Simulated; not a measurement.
## TiSe2 monolayer (2H): optical mode 6 A2'' against strain, fitted and tested on a withheld row

System: TiSe2 monolayer (2H), 1 Ti and 2 Se in the cell.

Method: DFT PBE, scalar-relativistic, plane waves, PAW; PAW set soft_1. Settings shared by all rows: cutoff 420 eV. The width is clamped, so the contraction across the strain that a free sheet shows is left out. These are harmonic frequencies at zero temperature: anharmonic shifts, linewidths and thermal expansion are left out. The starting cell was built on a prototype and not taken from a measurement. Only the zone centre was solved, so an instability at another wavevector cannot show here. In a sheet the LO-TO splitting vanishes at the zone centre, so no such term is missing here.

Optical modes are counted from below at rest and tracked from member to member by their patterns, and modes that stay within 0.3 cm⁻¹ of each other stand once; the cell is clamped and the atoms are relaxed.

Results; the value marked ? is withheld:

```
strain (%)  optical mode 6 A2'' (cm⁻¹)
        -3                      307.38
        -2                      303.66
        -1                      299.72
         0                      295.63
         1                      291.43
         2                      287.14
         3                      282.80
         4                           ?
         5                      274.05
```

Q: What optical mode 6 A2'' should the row at strain = 4 % hold? Fit a suitable law to the other rows.

**Law.** A mode that keeps its pattern shifts smoothly with strain, linearly at first; a cubic holds the slope and its change. In symbols, ω = c0 + c1 x + c2 x² + c3 x³, x in %, with optical mode 6 A2'' in cm⁻¹.

**Fit.** Least squares on 8 rows gives c0 = 295.638, c1 = -4.148, c2 = -0.060935 and c3 = 0.0054253.

```
strain (%)  computed      fit  computed − fit
        -3    307.38  307.387          -0.007
        -2    303.66  303.647           0.013
        -1    299.72  299.720           0.000
         0    295.63  295.638          -0.008
         1    291.43  291.434          -0.004
         2    287.14  287.142          -0.002
         3    282.80  282.792           0.008
         5    274.05  274.053          -0.003
```

At zero strain the mode shifts by -4.15 cm⁻¹, or -1.4 %, for each percent of strain.

**Prediction.** At strain = 4 % the law predicts 278.418 cm⁻¹. The computed value is 278.43 cm⁻¹, 0.012 above the prediction (under 0.1 % of it). The row lies between fitted rows, so this is an interpolation. The miss is 1.7 times the rms residual of the fit, 0.007.

Measured cost of this study's runs, whether or not they are used above (PBE, TiSe2, 3 atoms, cutoff 420 eV), all on 4 threads of Arm Neoverse V1, shared host:

| run | k-mesh | runs | wall time |
| --- | --- | --- | --- |
| cell relaxation | 6×6×1 | 1 | 13 s |
| cell relaxation | 9×9×1 | 2 | 16 to 20 s each |
| DFPT phonons | 9×9×1 | 9 | 53 to 84 s each |
| relaxation of atoms | 9×9×1 | 8 | 25 to 29 s each |

[Logs are printed without paths, hosts, clocks, repeated set-up lines and the standing remarks that a program may print on its own settings, such as how far it seeks lower states.]

[Hosts, paths, dates, database ids (printed as entryN), source tags and the programs' standing remarks are cut or masked in the printed files.]
